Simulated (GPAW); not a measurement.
# S K ELNES/XANES of S on a P site in BP monolayer from DFT, part 3 of 3

What would an atomic-resolution core-loss or X-ray measurement see at and around this defect? System: S on a P site in BP monolayer.

GPAW 26.7.0; X-ray absorption from dipole matrix elements to empty bands, plane-wave PAW PBE.

So far. Step 7 (Spectrum with XCH, B atom 5): Main maxima below 20 eV (height): 0.9 eV (1.45), 2.1 eV (1.71), 6.0 eV (1.31), 9.5 eV (1.13) and 15.7 eV (0.95). A K edge sees empty p states; at this planar three-fold site the curve for the electric vector normal to the plane peaks at 0.9 eV, where it is mainly π* that absorbs: that direction carries over 70 % of the weight there. Step 7 (Spectrum with XCH, B atom 5): The total-energy difference is 188.40 eV.

**8. Spectrum with XCH, B atom 2**

The holes are 8.5 Å apart. The excited electron is kept in the cell, where it fills the lowest empty states and screens the hole. After the field has converged, empty bands are computed with the density fixed and the dipole matrix elements are summed.

The absorber has 3 P at 1.86 Å (trigonal planar; 4.9 Å from the defect atom).

File xas.py:

```python
import numpy as np
from ase import Atoms
from ase.parallel import parprint, paropen
from gpaw import GPAW, PW, FermiDirac, Mixer, MixerDif, setup_paths
from gpaw.test import gen
setup_paths.insert(0, '.')
gen('B', name='fch1s', xcname='PBE', corehole=(1, 0, 1), write_xml=True)
from gpaw.mpi import world
world.barrier()

atoms = Atoms('B7SP6',
    cell=[[-8.025, 2.77994155, 0],
     [1.605, -8.33982464, 0],
     [0, 0, 10.4]],
    scaled_positions=[[0.9990924, 0.0002505, 0.5],
     [0.4285714, 0.142857, 0.5],
     [0.8560547, 0.2869499, 0.5],
     [0.2844782, 0.4262473, 0.5],
     [0.7154436, 0.5723359, 0.5],
     [0.145181, 0.7153736, 0.5],
     [0.5711778, 0.8559848, 0.5],
     [0.7619049, 0.8095238, 0.5],
     [0.1888024, 0.9523945, 0.5],
     [0.6190338, 0.0935507, 0.5],
     [0.0466035, 0.2381112, 0.5],
     [0.4778779, 0.3826256, 0.5],
     [0.9057935, 0.5248247, 0.5],
     [0.3333165, 0.6656346, 0.5]],
    magmoms=[0.0, 0.0, 0.0, 0.0, 0.0, 0.0, 0.0, 0.5, 0.0, 0.0, 0.0, 0.0, 0.0, 0.0],
    pbc=True)
atoms.calc = calc = GPAW(legacy_gpaw=True, mode=PW(400, force_complex_dtype=True), xc='PBE', setups={1: 'fch1s'},
    kpts={'size': (3, 3, 1), 'gamma': True}, occupations=FermiDirac(0.1),
    charge=-1, mixer=MixerDif(0.05, 8, 50), maxiter=150,
    convergence={'density': 0.0001, 'eigenstates': 1e-6}, txt='scf.txt')
energy = atoms.get_potential_energy() + calc.get_reference_energy()
ef = calc.get_fermi_level()
out = dict(energy=energy, fermi=ef, forces=atoms.get_forces().tolist(), magmoms=atoms.get_magnetic_moments().tolist())
parprint(f'all-electron energy {energy:.4f} eV, Fermi level {ef:.4f} eV')
ev = np.array([[calc.get_eigenvalues(k, s) for k in range(len(calc.get_ibz_k_points()))] for s in range(calc.get_number_of_spins())])
out['homo'], out['lumo'], out['counts'] = ev[ev < ef].max(), ev[ev > ef].min(), sorted(set((ev < ef).sum((0, 2)).tolist()))
out['filled'] = (ev[:, 0] < ef).sum(1).tolist()

from ase.units import Ha
from gpaw.xas import dipole_matrix_elements
nb = int(calc.get_number_of_electrons() / 2) + 182
top, nb = nb, nb + 8 + nb // 12
nscf = calc.fixed_density(kpts={'size': (4, 4, 1), 'gamma': True}, nbands=nb,
    convergence={'bands': top, 'eigenstates': 5e-3}, maxiter=60, txt='nscf.txt')
cell = atoms.cell.array
ops = [cell.T @ U.T @ np.linalg.inv(cell.T) for U in nscf.wfs.kd.symmetry.op_scc]
E = np.arange(-6, 28, 0.1)
fwhm = np.interp(E, [4, 25], [0.9, 3.5])
Y, X, zero, highest = 0, 0, 1e9, 1e9
for spin in range(nscf.get_number_of_spins()):
    wfs = nscf.wfs
    mine = wfs.bd.get_slice()  # this rank's bands
    A = dipole_matrix_elements(wfs.setups[1])
    eps = np.zeros((wfs.kd.nibzkpts, nb))
    d = np.zeros((3, A.shape[1], wfs.kd.nibzkpts, nb), complex)
    for kpt in wfs.kpt_u:
        if kpt.s == spin and 1 in kpt.P_ani:
            eps[kpt.k, mine] = kpt.eps_n * Ha
            d[:, :, kpt.k, mine] = (kpt.weight * wfs.nspins / 2) ** 0.5 * np.inner(A, kpt.P_ani[1])
    world.sum(eps)
    world.sum(d)
    T = np.einsum('amkn,bmkn->abkn', d, d.conj()).real
    T = sum(np.einsum('ai,ijkn,bj->abkn', R, T, R) for R in ops) / len(ops)
    empty = eps > ef
    zero, highest = min(zero, eps[empty].min()), min(highest, eps[:, top - 1].min())
    lines = [(eps, T, empty)] if spin == 0 else lines + [(eps, T, empty)]
for eps, T, empty in lines:
    f = np.einsum('aakn->akn', T).reshape(3, -1)
    x = eps.ravel() - zero
    w = np.interp(x, E, fwhm) / 2.35482
    g = np.exp(-0.5 * ((E[:, None] - x) / w) ** 2) / (w * (2 * np.pi) ** 0.5)
    Y = Y + (f * empty.ravel()) @ g.T
    X = X + (f * ~empty.ravel()) @ g.T
out.update(E=E.round(2).tolist(), xas=Y.tolist(), xes=X.tolist(), zero=zero, valid=highest - zero, nk=len(eps), nb=nb)
for i in range(0, len(E), 10):
    parprint(f'{E[i]:7.2f}', *(f'{v:10.3e}' for v in Y[:, i]))
import json
with paropen('out.json', 'w') as f:
    json.dump(out, f)
```

Started as:

```console
> OMP_NUM_THREADS=1 mpirun -n 4 gpaw python xas.py
```

Numbers of over 12 decimals in the logs are rounded to 6 here.

The program printed:

```text
Input parameters:
  charge: -1
  convergence: {density: 0.0001,
                eigenstates: 1e-06}
  kpts: {gamma: True,
         size: (3, 3, 1)}
  maxiter: 150
  mixer: {backend: pulay,
          beta: 0.05,
          method: difference,
          nmaxold: 8,
          weight: 50}
  mode: {ecut: 400.0,
         force_complex_dtype: True,
         name: pw}
  occupations: {fixmagmom: False,
[...]
2s:      -0.872538    -0.873275
2p:      -0.649578    -0.650581
*d:                   -0.077574
*f:                   -0.014711
-------------------------------
all-electron energy -71255.9707 eV, Fermi level -0.6447 eV
  -6.00  1.583e-74  1.375e-74  2.366e-57
  -5.00  2.287e-57  2.248e-57  5.435e-41
  -4.00  2.562e-41  2.562e-41  1.336e-27
  -3.00  3.788e-28  3.788e-28  3.531e-17
[...]
26.00  3.681e-04  3.667e-04  1.099e-04
  27.00  1.608e-04  1.596e-04  4.361e-05
[key lines of the parts left out:]
Converged after 20 iterations.
Dipole moment: (5.246923, -6.851363, 0.000000) |e|*Ang
Free energy:   -101.579185
Fermi level: -0.64473
```

Run time: 6 min. Hardware: 4 MPI ranks of Arm Neoverse V1, shared host; peak memory 0.64 GiB.

The B K spectrum, B atom 2, excited-electron core hole (neutral cell) (energy from the lowest empty level; intensity scaled to a mean of 1 over the first 20 eV):

```tsv
E (eV)	isotropic	ε ∥ x	ε ∥ z
-2.0	0.00	0.00	0.00
-1.4	0.00	0.00	0.00
-0.8	0.04	0.00	0.12
-0.2	0.41	0.00	1.23
0.4	0.69	0.06	1.94
1.0	0.78	0.59	1.17
1.6	1.48	1.61	1.22
2.2	1.66	2.13	0.73
2.8	1.37	1.70	0.71
3.4	1.35	1.30	1.45
4.0	1.15	1.25	0.96
4.6	1.28	1.40	1.06
5.2	1.29	1.34	1.19
5.8	1.27	1.24	1.31
6.4	1.14	1.26	0.91
7.0	0.94	1.18	0.45
7.6	0.90	1.18	0.33
8.2	0.88	1.12	0.41
8.8	1.04	1.25	0.63
9.4	1.21	1.38	0.87
10.0	1.23	1.30	1.09
10.6	1.16	1.14	1.19
11.2	1.07	0.98	1.24
11.8	1.00	0.86	1.29
12.4	0.91	0.75	1.22
13.0	0.79	0.68	1.01
13.6	0.75	0.72	0.80
14.2	0.81	0.87	0.70
14.8	0.91	1.03	0.66
15.4	0.96	1.13	0.63
16.0	0.93	1.10	0.58
16.6	0.83	0.98	0.55
17.2	0.73	0.80	0.58
17.8	0.64	0.64	0.64
18.4	0.60	0.56	0.70
19.0	0.61	0.54	0.75
19.6	0.65	0.58	0.78
20.2	0.69	0.65	0.77
20.8	0.72	0.72	0.73
```

Main maxima below 20 eV (height): 2.0 eV (1.71), 4.9 eV (1.31), 9.8 eV (1.24) and 15.5 eV (0.96). A K edge sees empty p states; at this planar three-fold site the curve for the electric vector normal to the plane peaks at 0.3 eV, where it is mainly π* that absorbs: that direction carries over 70 % of the weight there.

The total-energy difference is 188.09 eV.

**9. Site by site**

```tsv
atom	surroundings	onset shift (eV)	energy of the highest intensity below 16 eV
5	1 P at 1.85 Å, 1 S at 1.85 Å and 1 P at 1.85 Å (trigonal planar; 1.8 Å from the defect atom)	+0.00	2.1
2	3 P at 1.86 Å (trigonal planar; 4.9 Å from the defect atom)	-0.32	2.0
```

On one energy scale, from the first site's zero:

```tsv
E (eV)	atom 5	atom 2
-2.0	0.00	0.00
-1.0	0.00	0.08
0.0	0.32	0.68
1.0	1.44	1.10
2.0	1.71	1.60
3.0	1.36	1.36
4.0	1.07	1.21
5.0	1.12	1.28
6.0	1.31	1.17
7.0	0.99	0.91
8.0	0.95	0.90
9.0	1.10	1.19
10.0	1.11	1.20
11.0	1.01	1.06
12.0	0.91	0.92
13.0	0.73	0.76
14.0	0.71	0.83
15.0	0.88	0.96
16.0	0.94	0.88
17.0	0.79	0.71
18.0	0.63	0.61
19.0	0.60	0.63
20.0	0.66	0.70
```

**10. What came out**

```yaml
absorber_and_edge: S K, atom 8 of the ground-state input (counted from 1)
surroundings: 3 B at 1.85 Å (trigonal planar; the defect atom itself)
highest_intensity_below_16_ev: 1.4 eV above the zero, height 2.42
photon_energy_of_the_zero_spin_polarised_hole_raw: 2468.8 eV (uncertain by a few eV)
```

In words: The S K edge of atom 8, with 3 B at 1.85 Å (trigonal planar; the defect atom itself), has its highest intensity of the first 16 eV at 1.4 eV above the zero, near 2470 eV in photon energy (uncertain by a few eV), 2.4 times the mean level of the first 20 eV (Gaussian full width 0.9 eV up to 4 eV, rising linearly to 3.5 eV at 25 eV). The B K spectra of the 2 sites differ in shape by up to 14 % r.m.s. after the best shift, and their zeros spread over 0.32 eV. At the S K edge of atom 8 polarisation matters most near 1.4 eV, where the curves differ by 2.6 on this scale. The hole lies in one spin channel, while the script sums the empty states of both and takes the lower zero; where the two channels are split, this blurs and shifts the curve. The cell shows no gap over 0.35 eV; the host's own band filling, the defect's levels or the functional may be the cause. The starting moments shrank to 0.00 μB or less, so this is hardly a magnetic state. Some eV above the zero the states pass the vacuum level, and features normal to the sheet may then be states of the box. In so small a cell the defects form an ordered array, and no site is far from one.

[Banner, clock and machine lines of the logs are left out without a mark of their own.]

[Logs are printed without paths, hosts, clocks, repeated set-up lines and the standing remarks that a program may print on its own settings, such as how far it seeks lower states.]

[Hosts, paths, dates, database ids (printed as entryN), source tags and the programs' standing remarks are cut or masked in the printed files.]

[Lists of maxima count a maximum above −3 eV only where it reaches 4 % of the highest in the window and stands out from its surroundings by 2 % of it (1.5 % where it reaches 55 %); shoulders and weaker maxima are passed over, and of the rest the first, up to two pre-edge ones and the few strongest are named.]
